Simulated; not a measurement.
## What Mo2CO2 monolayer distorts into

Aim: this structure of Mo2CO2 monolayer is to be tested for unstable modes, and one is followed downhill.

Program: an electronic-structure code. Level of theory: DFT LDA, scalar-relativistic, plane waves, PAW. Results are calculated unless marked as measured.

### Step 1. The starting structure

The cell holds 5 atoms: 1 C, 2 Mo and 2 O. Its edges and angles: a = 3.047 Å, b = 3.047 Å, c = 32.600 Å, α = 90.0°, β = 90.0°, γ = 120.0°. Vacuum lies along c.

### Step 2. Phonons on a q mesh

The cell comes from relaxations at this level that are not shown. Stability and thermal properties need the whole zone. Linear response on a 4×4×1 q mesh gives force constants as far as a supercell of that size would.

input.yaml

```yaml
crystal:
  lattice:
    - [3.0473603928, 0.0, 0.0]
    - [-1.5236801964, 2.6390915146, 0.0]
    - [0.0, 0.0, 32.6]
  atoms:
    - { symbol: C, position: [0.0, 0.0, 0.3067484663] }
    - { symbol: Mo, position: [0.3333333333, 0.6666666667, 0.3407459856] }
    - { symbol: Mo, position: [0.6666666667, 0.3333333333, 0.2727509469] }
    - { symbol: O, position: [0.6666666667, 0.3333333333, 0.3742147815] }
    - { symbol: O, position: [0.3333333333, 0.6666666667, 0.239282151] }
  periodic: [true, true, false]
kpoints:
  mp_grid: { grid: [20, 20, 1] }
hamiltonian:
  xc: lda
scf:
  occupations: { method: methfessel_paxton, width: 0.15 }
output:
  eigenvalues: true
phonons:
  method: dfpt
  qmesh: [4, 4, 1]
  temperatures: { t_max: 1000, t_step: 50 }
  qpath:
    path:
      - [0.0, 0.0, 0.0]
      - [0.5, 0.0, 0.0]
      - [0.33333333, 0.33333333, 0.0]
      - [0.0, 0.0, 0.0]
    npoints: 10
```

Started as:

```console
$ dft run input.yaml --threads 8 --pin off --max-ram 14336MiB --backend cpu --events-out ev --progress --plain --runs-dir out
```

Numbers of over 12 decimals in the logs are rounded to 6 here.

What it wrote:

```text
Warning: crystal.symmetry: narrowed to the stabiliser of the run's FFT grids — unitary ops 12 → 6. A phonons.method: dfpt run fills in the rows of the dynamical matrix that it does not solve by its symmetry operations, which is exact only for operations that map its FFT grids onto themselves: filled in by any other, the frequencies could depend on the order in which like atoms are typed, or, by more than the grids' own error, on where the crystal sits among the grids' points. Excluded: 6 operations. The run can therefore solve more perturbations, solve them on more k-points, or both, and cost more. [rest of the remark cut]
Engine: dft, aarch64-unknown-linux-gnu
Pseudopotentials: kind: paw
Pseudopotential: C, paw, valence charge 4, recommended cutoff 420 eV (normal), C.paw
Pseudopotential: Mo, paw, valence charge 14, recommended cutoff 420 eV (normal), Mo.paw
Pseudopotential: O, paw, valence charge 6, recommended cutoff 420 eV (normal), O.paw
Functional definition: SPW92
  exchange = slater_x
  correlation = pw_c
Crystal: 5 atoms, lattice volume = 262.178 Å³
Basis set: ecut = 420 eV, 5089 PW (Γ), exchange–correlation on 48×48×450 points (8 copies of the dense FFT grid, shifted against one another)
Bands: 27, of which v1, the nominal top of the filled ones, is band 22 counted from 1 (21 counted from 0)
Symmetry: 12 space group operations
k-points: 44 of 400 (irreducible under 6 space group operations, time reversal used)
Non-local potential: C, projectors of the file, l = 0: 2, l = 1: 2, l = 2: 1
Non-local potential: Mo, projectors of the file, l = 0: 3, l = 1: 2, l = 2: 2, l = 3: 1
Non-local potential: O, projectors of the file, l = 0: 2, l = 1: 2, l = 2: 1
PAW form: soft (Blöchl's): semilocal exchange-correlation on the pseudo side does not see the compensation charge
PAW frozen core: C, regenerated for the run's functional, and the local potential with it (the file was generated under x = pbe(κ = 0.804, μ = 0.219515), c = pbe(β = 0.066725))
PAW frozen core: Mo, regenerated for the run's functional, and the local potential with it (the file was generated under x = pbe(κ = 0.804, μ = 0.219515), c = pbe(β = 0.066725))
PAW frozen core: O, regenerated for the run's functional, and the local potential with it (the file was generated under x = pbe(κ = 0.804, μ = 0.219515), c = pbe(β = 0.066725))
PAW one-centre angular grid: C, 110 points (default); XC on 64 Gauss nodes
PAW one-centre angular grid: Mo, 590 points (default); XC on 64 Gauss nodes
PAW one-centre angular grid: O, 110 points (default); XC on 64 Gauss nodes
Initial density: superposition of atomic densities (neutral atoms: chi_scale 0, normalization atom), corrected by the library's trained network
Initial wavefunctions: pseudopotential atomic-orbital guess
Functional: x = slater, c = lda
SCF iter   1: F=—  HF=-11038.927509 eV  |F-HF|=—  |Δ(HF+E_count)|=         —  Δρ=5.48e-3  dr2=4.83e-2  ethr=1.77e-3  ⟨swp⟩=13.3  Hψ=9619  notcnv=0
preconditioner: auto → LDOS  [metal: Δε(μ)=0.053 eV  Ē_g=8.734 eV  σ=0.150 eV  W_gap=0.28  n_scr=20 (ndim 8)  ℏωp=12.1 eV  f_vac=0.782  D(μ)=2.13/eV (n_scr^D=12)  β→1.0]
SCF iter   2: F=—  HF=-11038.920473 eV  |F-HF|=—  |Δ(HF+E_count)|=   7.04e-3  S|Δr|=    0.00e0  Δρ=2.46e-3  dr2=1.10e-2  ethr=1.10e-4  ⟨swp⟩=3.2  Hψ=3489  notcnv=0
SCF iter   3: F=—  HF=-11038.916854 eV  |F-HF|=—  |Δ(HF+E_count)|=   3.62e-3  S|Δr|=    0.00e0  Δρ=4.05e-4  dr2=5.07e-4  ethr=2.50e-5  ⟨swp⟩=3.2  Hψ=2742  notcnv=0
SCF iter   4: F=—  HF=-11038.916844 eV  |F-HF|=—  |Δ(HF+E_count)|=   1.04e-5  S|Δr|=    0.00e0  Δρ=8.73e-5  dr2=1.47e-5  ethr=1.15e-6  ⟨swp⟩=3.6  Hψ=2831  notcnv=0
SCF iter   5: F=—  HF=-11038.916842 eV  |F-HF|=—  |Δ(HF+E_count)|=   1.86e-6  S|Δr|=    0.00e0  Δρ=1.47e-5  dr2=3.47e-7  ethr=3.34e-8  ⟨swp⟩=3.4  Hψ=2845  notcnv=0
SCF iter   6: F=—  HF=-11038.916841 eV  |F-HF|=—  |Δ(HF+E_count)|=   1.23e-6  S|Δr|=    0.00e0  Δρ=3.06e-6  dr2=1.38e-8  ethr=7.89e-10  ⟨swp⟩=4.0  Hψ=3258  notcnv=0
SCF iter   7: F=—  HF=-11038.916841 eV  |F-HF|=—  |Δ(HF+E_count)|=   1.22e-7  S|Δr|=    0.00e0  Δρ=6.74e-7  dr2=7.73e-10  ethr=3.14e-11  ⟨swp⟩=3.7  Hψ=3061  notcnv=0
SCF iter   8: F=—  HF=-11038.916841 eV  |F-HF|=—  |Δ(HF+E_count)|=   2.65e-8  S|Δr|=    0.00e0  Δρ=1.74e-7  dr2=4.85e-11  ethr=1.76e-12  ⟨swp⟩=3.8  Hψ=3085  notcnv=0
SCF iter   9: F=-11038.916841 eV  HF=-11038.916841 eV  |F-HF|=8.73e-11  |Δ(HF+E_count)|=   1.03e-9  S|Δr|=    0.00e0  Δρ=4.40e-8  dr2=2.82e-12  ethr=1.00e-12  ⟨swp⟩=16.2  Hψ=10822  notcnv=0
SCF 1 converged in 9 iterations: F = -11038.916841 eV  dr2 = 2.82e-12
  greatest PAW one-centre occupation: 0.999 electrons in one spin orbital (limit 2), on the Mo atom at site 2 (counted from 0), in its partial waves of l = 0
phonons: the bands overlap, so this run is a metal and interpolates without the dipole-dipole term. If the crystal is really an insulator or semiconductor, its LO-TO splitting is missing
NSCF: frozen V_eff on 44 k-points
NSCF: frozen V_eff on 111 k-points
DFPT response loops at q = (0, 0, 0) (fractional): preconditioner auto → none (partly filled bands, converged f_vac=0.779); β = 0.50; Broyden in place of MSR1
NSCF: frozen V_eff on 420 k-points
DFPT response loops at q = (0, 0.25, 0) (fractional): mixed as the last ones told, above
NSCF: frozen V_eff on 222 k-points
DFPT response loops at q = (0, -0.5, 0) (fractional): mixed as the last ones told, above
NSCF: frozen V_eff on 800 k-points
DFPT response loops at q = (0.25, 0.25, 0) (fractional): mixed as the last ones told, above
SCF converged after 9 iterations
Stability not checked: this state was not tested for a lower state beside it, because cold or Methfessel-Paxton smearing, or corrected tetrahedra, fill the levels in a way that the test cannot read (fill_not_monotonic; see scf.lower_state_search)
Free energy (F): -11038.916841 eV
Harris-Foulkes:  -11038.916841 eV  (|F-HF|=8.73e-11)
Internal energy: -11038.915890 eV  (E = F + TS)
E sigma→0 (E₀):  -11038.916603 eV
Entropy (-TS):   -0.000951 eV (-0.190 meV/atom)
Fermi energy:    -6.491605 eV
--- Per-component energies (eV) ---
  E_band       = -1174.076027
  E_kinetic    = 1324.556274
  E_local      = -141763.650741  (includes V_loc(G=0)·N_el)
  E_nonlocal   = 420.577804
  E_hartree    = 69961.281538
  E_xc         = -559.032853
  E_vxc        = -705.035653  (∫ρ·V_xc dr)
  E_paw        = -6562.746504  (= ΣΔE_a)
  E_vpaw       = -373.091745  (= ΣTr[D̂ρ^β])
  E_aug_tail   = 0.005035  (compensation charges beyond the density's cutoff)
  E_ewald      = 66138.891249
  E_core_change = 1.202308  (= ΣΔE_core)
  E_smearing   = -0.000951  (= −TS)
  E_closure    = -0.000000  (closes the sum)
  Σ components = -11038.916841   (vs F -11038.916841, Δ=0.00e0)
--- Band table (eV; the first three rows and the last of 44) ---
  k-point 0: bands = [... 18 lower, -8.9131, -8.9131, -8.8553, -8.8553, -7.0742, -6.2035, -6.2035, -4.5113, ... 1 higher]
  k-point 1: bands = [... 18 lower, -9.3618, -8.9844, -8.4935, -8.4043, -7.0874, -6.1714, -6.1276, -4.4790, ... 1 higher]
  k-point 2: bands = [... 18 lower, -9.7906, -8.8961, -8.3485, -7.9761, -6.9997, -6.0554, -5.9724, -4.4924, ... 1 higher]
  k-point 43: bands = [... 18 lower, -10.8300, -10.5084, -7.2591, -6.8952, -6.8858, -4.9392, -4.8461, -4.2754, ... 1 higher]
--- Phonons (Γ-DFPT): 10 representative perturbations + reference (Σ response iterations 49) ---
  ASR residual: 6.514e-5 → 0.000e0 eV/Å²; symmetrization residual: 1.073e-5 eV/Å²
  The last average, over the group as it would stand without the narrowing to the FFT grids, took up to 2.452e-6 eV/Å² of the zone centre's force constants
  ASR residual per site (eV/Å²): 3.53e-5 4.23e-5 4.21e-5 6.33e-5 6.51e-5
  Γ frequencies (cm⁻¹): 0.00 0.00 0.00 153.14 153.14 274.46 335.32 335.32 359.94 359.94 541.54 553.21 655.31 772.47 772.47
--- Phonons (arbitrary-q DFPT): 4 irreducible q on the 4×4×1 mesh ---
  q = [0.0000, 0.0000, 0.0000] (star 1, of the zone-centre solve; hermiticity 7.44e-7, symmetrization 2.13e-13, taken by the last average 8.50e-8): -0.00 0.00 0.00 153.14 153.14 274.46 335.32 335.32 359.94 359.94 541.54 553.21 655.31 772.47 772.47
  q = [0.0000, 0.2500, 0.0000] (star 6, 15 solved perturbations on 210 of 400 k-point pairs; hermiticity 5.83e-7, symmetrization 2.11e-11, taken by the last average 3.08e-7): -58.04 -12.56 87.68 136.11 146.33 237.70 343.10 346.30 373.48 403.68 513.49 524.57 661.26 771.22 773.30
  q = [0.0000, -0.5000, 0.0000] (star 3, 15 solved perturbations on 111 of 400 k-point pairs; hermiticity 6.36e-7, symmetrization 4.03e-11, taken by the last average 1.69e-7): -122.02 -106.37 94.62 140.03 150.70 255.64 348.46 359.27 395.22 411.79 500.47 506.24 661.55 761.47 769.39
  q = [0.2500, 0.2500, 0.0000] (star 6, 10 solved perturbations in 3050 linear systems a pass and spin channel, the states on 400 of 400 k-point pairs; hermiticity 5.01e-7, symmetrization 3.93e-11, taken by the last average 2.45e-7): -157.44 -91.72 87.46 141.38 174.28 264.48 335.25 380.36 395.18 397.55 495.22 499.13 647.65 765.74 780.03
  sum rule: each row above includes the acoustic sum rule's correction from the zone centre's row sums; it moved no ω² by more than (1.05 cm⁻¹)²
  mesh force constants: q→R imaginary residual 5.34e-18; ASR residual 6.514e-5 → 0.000e0 eV/Å²; symmetrization residual 2.132e-14 eV/Å²
  interpolated dispersion: 31 rows × 15 modes
  density of states and harmonic sums: on the 24×24×1 q-mesh, interpolated from the force constants of a 4×4×1 supercell (no non-analytic term)
  largest difference from the sums on the solved wave vectors: F 1.05e-1 eV, S 1.40e-4 and C_V 3.55e-5 eV/K
  zero-point energy: 0.331886 eV/cell   skipped modes (ω ≤ 0): 101, of them read as no rigid motion or as one in doubt: 98 (1.646e0 modes/cell left out, lowest -157.44 cm⁻¹)   left out of the sums: 1.10e-1 of the cell's modes: C_V's classical limit lies that fraction below 3 k_B per atom; for a crystal, a wire or a layer, F and S can be off by more, and a phonons.interpolated_qmesh denser along its periods is the remedy for the sampling
```

The job ended after 19 min (8 threads of Arm Neoverse V2, shared host; peak memory 5.4 GiB).

The column dr2 measures how far the density is from self-consistency, as an energy; F and HF (Harris–Foulkes) agree once it is small.

This run has no spin polarisation, although Mo can carry a moment.

Numbers from this step:

```
gap on the k-mesh                                       : 0 eV
sum-rule residual before enforcement                    : 6.51e-5 eV/Å²
lowest frequency on the path                            : -158.3 cm⁻¹
point group                                             : -3m
highest frequency on the path or at a solved wavevector : 780.1 cm⁻¹
area per atom                                           : 1.608 Å²
highest optical mode at the zone centre (no LO-TO term) : 772.5 cm⁻¹
lowest optical zone-centre mode                         : 153.1 cm⁻¹
lowest mode on the q mesh (acoustic modes at Γ apart)   : -157.4 cm⁻¹
```

Frequencies (cm⁻¹) solved at each irreducible wavevector; negative means imaginary. Frequencies by wavevector, by row:

```
q in reciprocal lattice units  star  mode 1  mode 2  mode 3  mode 4  mode 13  mode 14  mode 15
                        0 0 0     1       0       0       0   153.1    655.3    772.5    772.5
                     0 0.25 0     6     -58   -12.6    87.7   136.1    661.3    771.2    773.3
                     0 -0.5 0     3    -122  -106.4    94.6     140    661.5    761.5    769.4
                  0.25 0.25 0     6  -157.4   -91.7    87.5   141.4    647.6    765.7      780
```

Interpolated from a 4×4×1 q mesh. The phonon branches at the labelled points (cm⁻¹):

```
  point  branch 1  branch 2  branch 3  branch 4  branch 12  branch 13  branch 14  branch 15
      Γ         0         0         0       153        553        655        772        772
halfway       -58       -13        88       136        525        661        771        773
      M      -122      -106        95       140        506        662        762        769
halfway      -140      -112        83       150        497        649        765        775
      K      -118       -86       -86       174        490        636        774        774
halfway      -124        58        86       133        516        660        768        778
      Γ         0         0         0       153        553        655        772        772
```

Symmetry leaves 4 wavevectors to solve. The lowest mode among them, the acoustic zeros apart, lies at q = (0.25, 0.25, 0) and is imaginary, 157.4i cm⁻¹, so the energy falls along it.

### Step 3. The mode frozen in, largest atomic shift 0 Å

The mode followed lies at q = (0, -0.5, 0) with frequency 106.4i cm⁻¹, one of the unstable modes though not the softest. At small amplitude the distorted cell has space group no. 11 by a symmetry search on the positions. The undistorted cell that holds it gives the zero of energy on the same k mesh.

System of this step: Mo2CO2 monolayer. The cell holds 10 atoms: 2 C, 4 Mo and 4 O. Cell: a = 3.047 Å, b = 5.278 Å, c = 32.600 Å, α = 90.0°, β = 90.0°, γ = 90.0°. It derives from Mo2CO2. Vacuum lies along c.

input.yaml

```yaml
crystal:
  lattice:
    - [3.0473603928, 0.0, 0.0]
    - [0.0, 5.2781830292, 0.0]
    - [0.0, 0.0, 32.6]
  atoms:
    - { symbol: C, position: [0.0, 0.0, 0.3067484663] }
    - { symbol: C, position: [0.5, 0.5, 0.3067484663] }
    - { symbol: Mo, position: [0.0, 0.3333333333, 0.3407459856] }
    - { symbol: Mo, position: [0.5, 0.8333333333, 0.3407459856] }
    - { symbol: Mo, position: [0.5, 0.1666666667, 0.2727509469] }
    - { symbol: Mo, position: [1.0, 0.6666666667, 0.2727509469] }
    - { symbol: O, position: [0.5, 0.1666666667, 0.3742147815] }
    - { symbol: O, position: [1.0, 0.6666666667, 0.3742147815] }
    - { symbol: O, position: [0.0, 0.3333333333, 0.239282151] }
    - { symbol: O, position: [0.5, 0.8333333333, 0.239282151] }
  periodic: [true, true, false]
kpoints:
  mp_grid: { grid: [12, 8, 1] }
hamiltonian:
  xc: lda
scf:
  occupations: { method: methfessel_paxton, width: 0.15 }
output:
  forces: true
  stress: true
  eigenvalues: true
```

What it wrote:

```text
[...]
Crystal: 10 atoms, lattice volume = 524.356 Å³
Basis set: ecut = 420 eV, 10235 PW (Γ)
Bands: 54, of which v1, the nominal top of the filled ones, is band 44 counted from 1 (43 counted from 0)
Symmetry: 8 space group operations
[...]
k-points: 35 of 96
[...]
k-point 0: bands = [... 40 lower, -8.8567, -8.8563, -8.7846, -7.0772, -6.2069, -6.2066, -6.1709, -6.1388, ... 6 higher]
  k-point 1: bands = [... 40 lower, -8.7970, -8.4354, -8.2926, -7.0854, -6.2494, -6.1552, -6.1095, -6.0949, ... 6 higher]
  k-point 2: bands = [... 40 lower, -8.7815, -8.3475, -7.7978, -6.8876, -6.5268, -5.9666, -5.9578, -5.8980, ... 6 higher]
  k-point 34: bands = [... 40 lower, -8.7849, -8.7849, -6.1711, -6.1711, -6.1388, -6.1388, -5.1996, -5.1996, ... 6 higher]
[key lines of the parts left out:]
SCF converged after 7 iterations
Free energy (F): -22077.837133 eV
Fermi energy:    -6.483455 eV
P = ½ c Tr σ = -0.0369 N/m
```

Elapsed: 9.7 s, on 8 threads; peak memory 2 GiB; 75 s of CPU time.

Numbers from this step:

| Item | Value |
| --- | --- |
| energy from the undistorted cell | 0 meV/atom |

### Step 4. The mode frozen in, largest atomic shift 0.08 Å

The atoms are moved along the unstable eigenvector, the largest shift by 0.08 Å, with the cell fixed.

input.yaml

```yaml
crystal:
  lattice:
    - [3.0473603928, 0.0, 0.0]
    - [0.0, 5.2781830292, 0.0]
    - [0.0, 0.0, 32.6]
  atoms:
    - { symbol: C, position: [0.0, 0.0035664919, 0.3091335484] }
    - { symbol: C, position: [0.5, 0.4964335081, 0.3043633841] }
    - { symbol: Mo, position: [0.0, 0.3455765243, 0.3406421393] }
    - { symbol: Mo, position: [0.5, 0.8210901424, 0.3408498319] }
    - { symbol: Mo, position: [0.5, 0.1544234757, 0.2728547932] }
    - { symbol: Mo, position: [1.0, 0.6789098576, 0.2726471006] }
    - { symbol: O, position: [0.5, 0.1682214929, 0.3725077349] }
    - { symbol: O, position: [1.0, 0.6651118404, 0.3759218282] }
    - { symbol: O, position: [0.0, 0.3317785071, 0.2409891976] }
    - { symbol: O, position: [0.5, 0.8348881596, 0.2375751044] }
  periodic: [true, true, false]
kpoints:
  mp_grid: { grid: [12, 8, 1] }
hamiltonian:
  xc: lda
scf:
  occupations: { method: methfessel_paxton, width: 0.15 }
output:
  forces: true
  stress: true
  eigenvalues: true
```

What it wrote:

```text
[...]
Crystal: 10 atoms, lattice volume = 524.356 Å³
Basis set: ecut = 420 eV, 10235 PW (Γ)
Bands: 54, of which v1, the nominal top of the filled ones, is band 44 counted from 1 (43 counted from 0)
Symmetry: 4 space group operations
[...]
k-points: 35 of 96
[...]
k-point 0: bands = [... 40 lower, -8.8629, -8.8324, -8.6313, -7.1563, -6.2540, -6.1877, -6.1820, -6.1239, ... 6 higher]
  k-point 1: bands = [... 40 lower, -8.6569, -8.4036, -8.3259, -7.1621, -6.3212, -6.2116, -6.1237, -6.0209, ... 6 higher]
  k-point 2: bands = [... 40 lower, -8.7191, -8.2750, -7.8615, -6.9770, -6.5859, -6.1222, -5.9659, -5.8533, ... 6 higher]
  k-point 34: bands = [... 40 lower, -8.7050, -8.7050, -6.2018, -6.2018, -6.1643, -6.1643, -5.1989, -5.1989, ... 6 higher]
[key lines of the parts left out:]
SCF converged after 7 iterations
Free energy (F): -22077.860754 eV
Fermi energy:    -6.566996 eV
P = ½ c Tr σ = -0.6966 N/m
```

Run time: 9.3 s. Hardware: 8 threads; peak memory 2 GiB.

Numbers from this step:

| Property | Result |
| --- | --- |
| energy from the undistorted cell | -2.318 meV/atom |

The energy, extrapolated to zero smearing, is -2.32 meV/atom against the undistorted cell.

### Step 5. Energy along the mode, all amplitudes (two of the runs are shown above)

An imaginary frequency means negative curvature, so the energy should fall and then rise again as anharmonic terms take over.

This step gave:

| Item | Value |
| --- | --- |
| depth at the lowest point sampled | 2.318 meV/atom |
| largest atomic shift at that point | 0.08 Å |

Energy from the parent against largest atomic shift:

```
largest atomic shift (Å)  energy from the parent (meV/atom)
                  0.0000                                  0
                  0.0400                             -0.883
                  0.0800                              -2.32
                  0.1400                               1.51
                  0.2200                               35.8
```

Displacement at unit largest shift by atom:

```
atom  x (Å)  y (Å)  z (Å)  size
  C1   0.00   0.23   0.97  1.00
  C2   0.00  -0.23  -0.97  1.00
 Mo3   0.00   0.81  -0.04  0.81
 Mo4   0.00  -0.81   0.04  0.81
 Mo5   0.00  -0.81   0.04  0.81
 Mo6   0.00   0.81  -0.04  0.81
  O7   0.00   0.10  -0.70  0.70
  O8   0.00  -0.10   0.70  0.70
  O9   0.00  -0.10   0.70  0.70
 O10   0.00   0.10  -0.70  0.70
```

The lowest of the steps tried is at 0.08 Å, 2.32 meV/atom below the parent; the bottom of the well need not coincide with a step.

[end of part 1 of 3]

[Logs are printed without paths, hosts, clocks, repeated set-up lines and the standing remarks that a program may print on its own settings, such as how far it seeks lower states.]

[Hosts, paths, dates, database ids (printed as entryN), source tags and the programs' standing remarks are cut or masked in the printed files.]
